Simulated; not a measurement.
# Nb chain started as a strip of triangles: period, moment and channels by functional, part 3 of 4

How many channels does the Nb chain started as a strip of triangles carry, and how sure is the answer?

DFT PBE, plane waves, PAW; relaxation of a chain's period (the session's first sound run).

So far, conductance of the lead as this run defines it (G₀): step 3 (bands of the perfect wire, level PBE, cutoff 420 eV) 3.81; step 5 (PBEsol, another cell) 3.89.

### 7. Bands of the perfect wire, level r2SCAN, cutoff 500 eV

This step: DFT r2SCAN, plane waves, PAW; channels and complex bands of a perfect chain.

The channels are counted again under r2SCAN, at the period that it gave. Its window is narrower, to save time.

The input, input.yaml:

```yaml
crystal:
  lattice:
    - [9.0, 0.0, 0.0]
    - [0.0, 7.5, 0.0]
    - [0.0, 0.0, 2.8360855472]
  atoms:
    - { symbol: Nb, position: [0.39360421, 0.5, 0.0] }
    - { symbol: Nb, position: [0.60639579, 0.5, 0.5] }
kpoints:
  mp_grid: { grid: [1, 1, 29] }
  band_path: { path: ["Γ", Z], npoints: 60 }
scf:
  occupations: { method: fermi_dirac, width: 0.05 }
hamiltonian:
  xc: r2scan
output:
  transmission:
    e_range: [-0.7, 0.7]
    de: 0.035
    kmesh: [1, 1]
    reduced_basis: true
    leads: [[0, 0]]
  dos: { projected: true, e_range: [-6, 4] }
```

Started as:

```
dft run input.yaml --threads 4 --pin off --max-ram 8192MiB --backend cpu --events-out ev --progress --plain --runs-dir out
```

Numbers of over 12 decimals in the logs are rounded to 6 here.

What it wrote:

```text
[...]
Crystal: 2 atoms, lattice volume = 191.436 Å³
Basis set: ecut = 500 eV, 4869 PW (Γ), exchange–correlation on 288×240×96 points (64 copies of the dense FFT grid, shifted against one another)
Bands: 17, of which v1, the nominal top of the filled ones, is band 13 counted from 1 (12 counted from 0)
Symmetry: 8 space group operations
[...]
k-points: 15 of 29
[...]
k-point 14: bands = [... 9 lower, -1.3601, -1.2554, -1.0553, 2.1940, 2.4032, 2.7747, 2.8359, 3.1916]
--- Transmission ---
  basis      : 711 plane waves across, 4 finite elements along
  points     : 1, standing for a mesh of 1 x 1
[...]
crystal 0  : Nb2, at the sites [0, 0], period 2.8361 Å: whole cells are its period
[...]
filled         : 5.6 meV under the level at which it is neutral
    channels       : 3.000000e0 a spin
[...]
[key lines of the parts left out:]
SCF converged after 8 iterations
Free energy (F): -9121.348428 eV
Fermi energy:    0.755945 eV
```

Elapsed: 23 s, on 4 threads of Arm Neoverse V2, shared host; peak memory 1 GiB.

The open channels of the lead, one spin by energy, zero at the Fermi level:

| energy (eV) | open channels of the lead, one spin |
| --- | --- |
| -0.700 | 6 |
| -0.665 | 6 |
| -0.595 | 6 |
| -0.560 | 4 |
| -0.490 | 4 |
| -0.455 | 4 |
| -0.420 | 4 |
| -0.350 | 4 |
| -0.315 | 4 |
| -0.280 | 4 |
| -0.210 | 4 |
| -0.175 | 4 |
| -0.105 | 4 |
| -0.070 | 3 |
| -0.035 | 3 |
| 0.000 | 3 |
| 0.035 | 3 |
| 0.070 | 3 |
| 0.105 | 3 |
| 0.175 | 4 |
| 0.210 | 4 |
| 0.280 | 4 |
| 0.315 | 4 |
| 0.350 | 4 |
| 0.420 | 4 |
| 0.455 | 4 |
| 0.490 | 4 |
| 0.560 | 4 |
| 0.595 | 4 |
| 0.665 | 4 |
| 0.700 | 4 |

At the computed energy nearest the Fermi level there are 3 channels a spin, and the thermal average gives 3.03 G₀.

For the conductance of the lead as this run defines it, step 3 gave 3.81 G₀; this run, with r2SCAN and cutoff 500 eV, gives 3.03 G₀ (-20 %).

### 8. The relaxed wire

This step: DFT LDA, plane waves, PAW; relaxation of a chain's period.

The relaxation is repeated under another functional. LDA has no gradient terms and tends to overbind, so it marks the short end of the likely bond lengths.

The input, input.yaml:

```yaml
crystal:
  lattice:
    - [9.0, 0.0, 0.0]
    - [0.0, 7.5, 0.0]
    - [0.0, 0.0, 3.20948]
  atoms:
    - { symbol: Nb, position: [0.347662222, 0.5, 0.0], spin: 2.0 }
    - { symbol: Nb, position: [0.652337778, 0.5, 0.5], spin: 2.0 }
magnetization:
  spin_polarized: true
kpoints:
  mp_grid: { grid: [1, 1, 25] }
scf:
  occupations: { method: fermi_dirac, width: 0.05 }
hamiltonian:
  xc: lda
relax:
  cell: { fix: [a, b, alpha, beta, gamma] }
  max_steps: 60
```

What it wrote:

```text
[...]
Crystal: 2 atoms, lattice volume = 216.640 Å³
Basis set: ecut = 420 eV, 4257 PW (Γ)
Bands: 19, of which v1, the nominal top of the filled ones, is band 13 counted from 1 (12 counted from 0)
Symmetry: 8 space group operations
[...]
k-points: 13 of 25
[...]
Starting moments: Σ|m| = 4 μB on 2 of 2 sites
[...]
0.000000      -0.476271       0.000000
        0.000000       0.000000       0.015522
  P = ⅓ Tr σ = -0.0886 GPa (-0.886 kbar)
--- Relaxed structure (8 steps of the walk, 8 accepted, 1 SCFs on fresh bases) ---
[...]
cell:  # Å, volume = 184.9494 Å³
    - [9.0, 0.0, 0.0]
    - [0.0, 7.5, 0.0]
    - [0.0, 0.0, 2.739992]
  atoms:
    - { symbol: Nb, position: [0.392117, 0.5, 0.0] }
    - { symbol: Nb, position: [0.607883, 0.5, 0.5] }
[key lines of the parts left out:]
SCF converged after 7 iterations
Magnetization: -0.0000 μB (13.0000 up, 13.0000 down)
Free energy (F): -8878.863174 eV
Fermi energy:    0.618087 eV
```

Wall time 15 s (4 threads); peak memory 0.48 GiB.

Step by step:

| step | energy less that of the first step (eV) | largest force component (eV/Å) | pressure (GPa) | volume (Å³) |
| --- | --- | --- | --- | --- |
| 1 | 0.0000 | 3.7725 | -6.53 | 216.64 |
| 2 | -2.0961 | 4.7062 | -5.78 | 210.69 |
| 3 | -3.7078 | 1.9287 | -3.18 | 207.70 |
| 4 | -4.0110 | 1.3896 | -0.09 | 196.89 |
| 5 | -4.2114 | 0.2113 | -0.02 | 186.25 |
| 6 | -4.2136 | 0.0960 | -0.20 | 185.26 |
| 7 | -4.2139 | 0.0094 | -0.07 | 184.86 |
| 8 | -4.2139 | 0.0003 | -0.09 | 184.95 |
| 9* | -4.2137 | 0.0004 | -0.09 | 184.95 |

Relaxation steps marked * repeat the geometry before them on a plane-wave basis chosen anew for their cell, so energy and pressure can jump there.

Forces are held to the 8 operations that the run works with; a distortion that breaks them can't arise in this run.

| cell as run | before | after | change |
| --- | --- | --- | --- |
| c (Å) | 3.209 | 2.740 | -14.6 % |

The atoms that moved most (Å, along periodic axes as changes of fractional coordinates times the final cell, across vacuum about the mean position):

| atom | dx | dy | dz | length |
| --- | --- | --- | --- | --- |
| Nb1 | 0.400 | 0.000 | 0.000 | 0.400 |
| Nb2 | -0.400 | 0.000 | 0.000 | 0.400 |

Final coordinates:

```
Nb
1.0
     9.00000    0.00000    0.00000
     0.00000    7.50000    0.00000
     0.00000    0.00000    2.73999
Nb
2
Direct
  0.39212 0.50000 0.00000
  0.60788 0.50000 0.50000
```

The cell's length comes to 2.740 Å, -3.4 % against the first run, with no moment. That is -15 % against the start, more than a small adjustment.

### 9. Bands of the perfect wire, level LDA, cutoff 420 eV

This step: DFT LDA, plane waves, PAW; channels and complex bands of a perfect chain.

The channels are counted again under LDA, at the period that it gave.

The input, input.yaml:

```yaml
crystal:
  lattice:
    - [9.0, 0.0, 0.0]
    - [0.0, 7.5, 0.0]
    - [0.0, 0.0, 2.7399916953]
  atoms:
    - { symbol: Nb, position: [0.392116959, 0.5, 0.0] }
    - { symbol: Nb, position: [0.607883041, 0.5, 0.5] }
kpoints:
  mp_grid: { grid: [1, 1, 30] }
  band_path: { path: ["Γ", Z], npoints: 60 }
scf:
  occupations: { method: fermi_dirac, width: 0.05 }
hamiltonian:
  xc: lda
output:
  transmission:
    e_range: [-2, 2]
    de: 0.035
    kmesh: [1, 1]
    reduced_basis: true
    leads: [[0, 0]]
  dos: { projected: true, e_range: [-6, 4] }
```

What it wrote:

```text
[...]
Crystal: 2 atoms, lattice volume = 184.949 Å³
Basis set: ecut = 420 eV, 3663 PW (Γ)
Bands: 17, of which v1, the nominal top of the filled ones, is band 13 counted from 1 (12 counted from 0)
Symmetry: 8 space group operations
[...]
k-points: 16 of 30
[...]
k-point 15: bands = [... 9 lower, -1.7022, -1.5974, -1.5974, 1.9651, 1.9651, 2.7148, 2.7148, 2.7877]
--- Transmission ---
  basis      : 595 plane waves across, 4 finite elements along
  points     : 1, standing for a mesh of 1 x 1
[...]
crystal 0  : Nb2, at the sites [0, 0], period 2.7400 Å: whole cells are its period
[...]
filled         : 17.8 meV under the level at which it is neutral
    channels       : 3.000000e0 a spin
[...]
[key lines of the parts left out:]
SCF converged after 7 iterations
Free energy (F): -8878.870468 eV
Fermi energy:    0.572830 eV
```

Elapsed: 41 s, on 4 threads; peak memory 0.76 GiB.

The open channels of the lead, one spin by energy, zero at the Fermi level:

energy (eV), open channels of the lead, one spin and a bar from the least value:
```
    -2.00       4.00 #####
    -1.90       4.00 #####
    -1.79       4.00 #####
    -1.69       5.00 ##########
    -1.58       3.00 
    -1.48       4.00 #####
    -1.37       6.00 ###############
    -1.23       6.00 ###############
    -1.12       6.00 ###############
    -1.02       6.00 ###############
    -0.92       6.00 ###############
    -0.81       6.00 ###############
    -0.70       4.00 #####
    -0.60       4.00 #####
    -0.49       4.00 #####
    -0.39       4.00 #####
    -0.28       4.00 #####
    -0.18       4.00 #####
    -0.07       4.00 #####
    -0.01       3.00 
     0.07       3.00 
     0.17       3.00 
     0.28       4.00 #####
     0.38       4.00 #####
     0.48       4.00 #####
     0.59       5.00 ##########
     0.69       5.00 ##########
     0.80       5.00 ##########
     0.91       7.00 ####################
     1.01       9.00 ##############################
     1.11       8.00 #########################
     1.22       8.00 #########################
     1.36       5.00 ##########
     1.47       5.00 ##########
     1.57       6.00 ###############
     1.68       4.00 #####
     1.78       4.00 #####
     1.89       6.00 ###############
     1.99       6.00 ###############
```

At the computed energy nearest the Fermi level there are 3 channels a spin, and the thermal average gives 3.42 G₀.

### 10. Side by side

Times are for 4 threads of Arm Neoverse V2, shared host. The runs compared:

| no. | level | conductance of the lead as this run defines it (G₀) | time | memory (GiB) |
| --- | --- | --- | --- | --- |
| 1 | PBE | 3.806 | 35 s | 0.69 |
| 2 | PBEsol | 3.887 | 43 s | 0.78 |
| 3 | r2SCAN | 3.033 | 23 s | 1.0 |
| 4 | LDA | 3.420 | 41 s | 0.76 |

### 11. Relaxing the period, cutoff 1115.67 eV

This step: DFT PBE, plane waves, norm-conserving; relaxation of a chain's period.

The same functional on other atomic datasets tests how far the result hangs on the treatment of the cores. Against the first PBE run of this kind, the cutoff is 1115.67 eV against 420.

The input, input.yaml:

```yaml
crystal:
  lattice:
    - [9.0, 0.0, 0.0]
    - [0.0, 7.5, 0.0]
    - [0.0, 0.0, 3.20948]
  atoms:
    - { symbol: Nb, position: [0.347662222, 0.5, 0.0], spin: 2.0 }
    - { symbol: Nb, position: [0.652337778, 0.5, 0.5], spin: 2.0 }
magnetization:
  spin_polarized: true
kpoints:
  mp_grid: { grid: [1, 1, 25] }
scf:
  occupations: { method: fermi_dirac, width: 0.05 }
hamiltonian:
  xc: pbe
  pseudopotentials: { kind: nc, accuracy: standard }
relax:
  cell: { fix: [a, b, alpha, beta, gamma] }
  max_steps: 60
```

What it wrote:

```text
[...]
Crystal: 2 atoms, lattice volume = 216.640 Å³
Basis set: ecut = 1115.666836 eV, 18313 PW (Γ), exchange–correlation on 200×180×72 points (8 copies of the dense FFT grid, shifted against one another)
Bands: 19, of which v1, the nominal top of the filled ones, is band 13 counted from 1 (12 counted from 0)
Symmetry: 8 space group operations
[...]
0.000000       0.000000      -0.018615
  P = ⅓ Tr σ = -0.1045 GPa (-1.045 kbar)
--- Relaxed structure (8 steps of the walk, 8 accepted, 1 SCFs on fresh bases) ---
[...]
cell:  # Å, volume = 191.4715 Å³
    - [9.0, 0.0, 0.0]
    - [0.0, 7.5, 0.0]
    - [0.0, 0.0, 2.836615]
  atoms:
    - { symbol: Nb, position: [0.391915, 0.5, 0.0] }
    - { symbol: Nb, position: [0.608085, 0.5, 0.500000] }
[key lines of the parts left out:]
SCF converged after 6 iterations
Magnetization: 0.0000 μB (13.0000 up, 13.0000 down)
Free energy (F): -3384.162038 eV
Fermi energy:    0.794515 eV
```

Wall time 72 s (4 threads); peak memory 1.1 GiB.

The cell's length comes to 2.837 Å, +0.0 % against the first run, with no moment.

### 12. The relaxed wire

This step: DFT PBE, plane waves, PAW; relaxation of a chain's period.

No moment formed, so a run without spin should agree; this checks it and saves time.

input.yaml, the sections that differ from step 11:

```yaml
crystal:
  lattice:
    - [9.0, 0.0, 0.0]
    - [0.0, 7.5, 0.0]
    - [0.0, 0.0, 3.20948]
  atoms:
    - { symbol: Nb, position: [0.347662222, 0.5, 0.0] }
    - { symbol: Nb, position: [0.652337778, 0.5, 0.5] }
hamiltonian:
  xc: pbe
# kpoints, scf, relax: as in step 11
# magnetization: removed
```

What it wrote:

```text
[...]
Crystal: 2 atoms, lattice volume = 216.640 Å³
Basis set: ecut = 420 eV, 4257 PW (Γ), exchange–correlation on 128×108×48 points (8 copies of the dense FFT grid, shifted against one another)
Bands: 17, of which v1, the nominal top of the filled ones, is band 13 counted from 1 (12 counted from 0)
Symmetry: 8 space group operations
[...]
k-points: 13 of 25
[...]
-0.000000      -0.412530       0.000000
        0.000000       0.000000       0.022699
  P = ⅓ Tr σ = -0.0896 GPa (-0.896 kbar)
--- Relaxed structure (8 steps of the walk, 8 accepted, 1 SCFs on fresh bases) ---
[...]
cell:  # Å, volume = 191.3297 Å³
    - [9.0, 0.0, 0.0]
    - [0.0, 7.5, 0.0]
    - [0.0, 0.0, 2.834513]
  atoms:
    - { symbol: Nb, position: [0.392073, 0.500000, 0.0] }
    - { symbol: Nb, position: [0.607927, 0.500000, 0.5] }
[key lines of the parts left out:]
SCF converged after 6 iterations
Free energy (F): -9098.963907 eV
Fermi energy:    0.759254 eV
```

Wall time 6.1 s (4 threads); peak memory 0.46 GiB.

The cell's length comes to 2.835 Å, -0.1 % against the first run, with spin left out.

### 13. Side by side

Times are for 4 threads of Arm Neoverse V2, shared host. The runs compared:

| no. | level | cell length along the wire (Å) | time | memory (GiB) |
| --- | --- | --- | --- | --- |
| 1 | PBE | 2.836 | 19 s | 0.52 |
| 2 | PBEsol | 2.785 | 20 s | 0.52 |
| 3 | r2SCAN | 2.836 | 2.3 min | 0.97 |
| 4 | LDA | 2.740 | 15 s | 0.48 |
| 5 | PBE, NC files | 2.837 | 72 s | 1.1 |
| 6 | PBE, no spin | 2.835 | 6.1 s | 0.46 |

### 14. With spin-orbit coupling

This step: DFT PBE, plane waves, fully relativistic PAW; channels of a perfect chain with spin-orbit coupling.

Spin-orbit coupling mixes the spins and splits bands that cross or touch without it, so it can open or close channels. Fully relativistic datasets take the place of the scalar ones. The window is narrow, since spinor matrices are twice as large.

The input, input.yaml:

```yaml
crystal:
  lattice:
    - [9.0, 0.0, 0.0]
    - [0.0, 7.5, 0.0]
    - [0.0, 0.0, 2.8360862993]
  atoms:
    - { symbol: Nb, position: [0.392091268, 0.5, 0.0] }
    - { symbol: Nb, position: [0.607908732, 0.5, 0.5] }
kpoints:
  mp_grid: { grid: [1, 1, 29] }
  band_path: { path: ["Γ", Z], npoints: 60 }
scf:
  occupations: { method: fermi_dirac, width: 0.05 }
hamiltonian:
  xc: pbe
  pseudopotentials: { kind: paw_fr }
output:
  transmission:
    e_range: [-0.42, 0.42]
    de: 0.035
    kmesh: [1, 1]
    reduced_basis: false
    leads: [[0, 0]]
magnetization:
  noncollinear: true
  spin_orbit: true
```

What it wrote:

```text
[...]
non-collinear run that drives no moment, with spin-orbit: no starting moment large enough to seed its density (crystal.atoms[].spin), no starting occupations that ask for one, no magnetisation constraint and no magnetic field, so the semilocal B_xc is pinned to zero
Crystal: 2 atoms, lattice volume = 191.436 Å³
Basis set: ecut = 420 eV, 3755 PW (Γ)
Bands: 34, of which v1, the nominal top of the filled ones, is band 26 counted from 1 (25 counted from 0)
Symmetry: 8 space group operations + 8 with time reversal
[...]
k-points: 15 of 29
Projection manifold: j_resolved (fully-relativistic pseudo-atomic orbitals)
[...]
SCF iter   1: F=—  HF=-9103.486521 eV  |F-HF|=—  |Δ(HF+E_count)|=         —  Δρ=4.15e-2  dr2=9.43e0  dr2_m=0.00e0 (ungated)  ethr=3.10e-3  |M|=0.00e0 ∫|m|=0.00e0 μB  |m|>n=0.0e0 m-floor=0.0e0 τ_xc=0.0e0  β_m=1.00  ⟨swp⟩=9.5  Hψ=1478  notcnv=0
[...]
spin=Noncollinear: LDOS preconditioning applied to the charge; magnetization (m_x, m_y, m_z) channels mix plain (no charge-response kernel on spin).
SCF iter   2: F=—  HF=-9104.704924 eV  |F-HF|=—  |Δ(HF+E_count)|=    1.22e0  Δρ=5.10e-2  dr2=2.00e1  dr2_m=0.00e0 (ungated)  ethr=3.10e-3  |M|=0.00e0 ∫|m|=0.00e0 μB  |m|>n=0.0e0 m-floor=0.0e0 τ_xc=0.0e0  β_m=0.56  ⟨swp⟩=5.2  Hψ=810  notcnv=0  defer=16
[...]
SCF iter   9: F=-9100.961921 eV  HF=-9100.961921 eV  |F-HF|=9.98e-9  |Δ(HF+E_count)|=   4.39e-8  Δρ=6.55e-6  dr2=5.67e-8  dr2_m=0.00e0 (ungated)  ethr=3.85e-10  |M|=0.00e0 ∫|m|=0.00e0 μB  |m|>n=0.0e0 m-floor=0.0e0 τ_xc=0.0e0  ⟨swp⟩=4.1  Hψ=1075  notcnv=0
SCF 1 converged in 9 iterations: F = -9100.961921 eV  dr2 = 5.67e-8
[...]
transmission: 4 of 4 steps passed
SCF converged after 9 iterations
Magnetization: |M| = 0.0000 μB,  M = (+0.0000, +0.0000, +0.0000) μB
Absolute magnetization: 0.0000 μB (∫|m|)
  site 0: m = (+0.0000, +0.0000, +0.0000) μB, |m| = 0.0000 μB  (R = 0.99 Å)
  site 1: m = (+0.0000, +0.0000, +0.0000) μB, |m| = 0.0000 μB  (R = 0.99 Å)
Free energy (F): -9100.961921 eV
[...]
Internal energy: -9100.947641 eV  (E = F + TS)
E sigma→0 (E₀):  -9100.954781 eV
Entropy (-TS):   -0.014280 eV (-7.140 meV/atom)
Fermi energy:    0.726213 eV
[...]
--- Band table (eV; the first three rows and the last of 15) ---
  k-point 0: bands = [... 22 lower, -0.4989, -0.4989, 0.7563, 0.7563, 0.8108, 0.8108, 1.4551, 1.4551, ... 4 higher]
  k-point 1: bands = [... 22 lower, -0.4807, -0.4807, 0.5088, 0.5088, 1.0370, 1.0370, 1.4802, 1.4802, ... 4 higher]
  k-point 2: bands = [... 22 lower, -0.4263, -0.4263, 0.2280, 0.2280, 1.2589, 1.2589, 1.5324, 1.5324, ... 4 higher]
  k-point 14: bands = [... 22 lower, -1.0121, -1.0121, 1.9630, 1.9630, 2.1647, 2.1647, 2.6191, 2.6191, ... 4 higher]
--- Transmission ---
  basis      : 595 plane waves across, 4 finite elements along
  points     : 1, standing for a mesh of 1 x 1
[...]
crystal 0  : Nb2, at the sites [0, 0], period 2.8361 Å: whole cells are its period
[...]
filled         : 17.1 meV under the level at which it is neutral
    channels       : 8.000000e0 of both spins
[...]
```

Elapsed: 10 min, on 4 threads; peak memory 5 GiB.

Numbers from this step:

```yaml
energy_at_zero_smearing: -9100.9548 eV
conductance_of_the_lead_as_this_run_defines_it: 3.798 G₀
channels_at_the_energy_nearest_the_fermi_level_both_spins: 8
```

The open channels of the lead, both spins by energy, zero at the Fermi level:

| energy (eV) | open channels of the lead, both spins |
| --- | --- |
| -0.420 | 8 |
| -0.385 | 8 |
| -0.350 | 8 |
| -0.315 | 8 |
| -0.280 | 8 |
| -0.245 | 8 |
| -0.210 | 8 |
| -0.175 | 8 |
| -0.140 | 8 |
| -0.105 | 8 |
| -0.070 | 8 |
| -0.035 | 8 |
| 0.000 | 8 |
| 0.035 | 6 |
| 0.070 | 6 |
| 0.105 | 8 |
| 0.140 | 8 |
| 0.175 | 8 |
| 0.210 | 8 |
| 0.245 | 8 |
| 0.280 | 8 |
| 0.315 | 8 |
| 0.350 | 8 |
| 0.385 | 8 |
| 0.420 | 8 |

The slowest values at each energy, most degenerate partners merged, listed up to 1.5 1/Å. Table of Im kz of the slowest decaying states by energy, zero at the Fermi level:

| energy (eV) | decay 1 (Å⁻¹) | decay 2 (Å⁻¹) | decay 3 (Å⁻¹) | decay 4 (Å⁻¹) |
| --- | --- | --- | --- | --- |
| -0.420 | 0.0591 | 0.401 | 0.526 | 0.680 |
| -0.385 | 0.0593 | 0.400 | 0.517 | 0.672 |
| -0.350 | 0.0583 | 0.399 | 0.509 | 0.664 |
| -0.315 | 0.0601 | 0.398 | 0.500 | 0.656 |
| -0.280 | 0.0746 | 0.397 | 0.491 | 0.648 |
| -0.245 | 0.0871 | 0.396 | 0.482 | 0.640 |
| -0.210 | 0.0968 | 0.394 | 0.473 | 0.632 |
| -0.175 | 0.105 | 0.393 | 0.463 | 0.623 |
| -0.140 | 0.111 | 0.391 | 0.454 | 0.615 |
| -0.105 | 0.117 | 0.388 | 0.444 | 0.606 |
| -0.070 | 0.121 | 0.386 | 0.434 | 0.597 |
| -0.035 | 0.125 | 0.383 | 0.424 | 0.588 |
| 0.000 | 0.128 | 0.381 | 0.414 | 0.579 |
| 0.035 | 0.00454 | 0.131 | 0.378 | 0.403 |
| 0.070 | 0.00699 | 0.133 | 0.374 | 0.393 |
| 0.105 | 0.134 | 0.371 | 0.382 | 0.551 |
| 0.140 | 0.136 | 0.367 | 0.370 | 0.542 |
| 0.175 | 0.136 | 0.359 | 0.363 | 0.532 |
| 0.210 | 0.137 | 0.347 | 0.359 | 0.522 |
| 0.245 | 0.137 | 0.335 | 0.355 | 0.513 |
| 0.280 | 0.136 | 0.322 | 0.350 | 0.502 |
| 0.315 | 0.135 | 0.309 | 0.345 | 0.492 |
| 0.350 | 0.134 | 0.295 | 0.340 | 0.482 |
| 0.385 | 0.133 | 0.281 | 0.334 | 0.472 |
| 0.420 | 0.131 | 0.266 | 0.329 | 0.461 |

[end of part 3 of 4]

[Logs are printed without paths, hosts, clocks, repeated set-up lines and the standing remarks that a program may print on its own settings, such as how far it seeks lower states.]

[Hosts, paths, dates, database ids (printed as entryN), source tags and the programs' standing remarks are cut or masked in the printed files.]
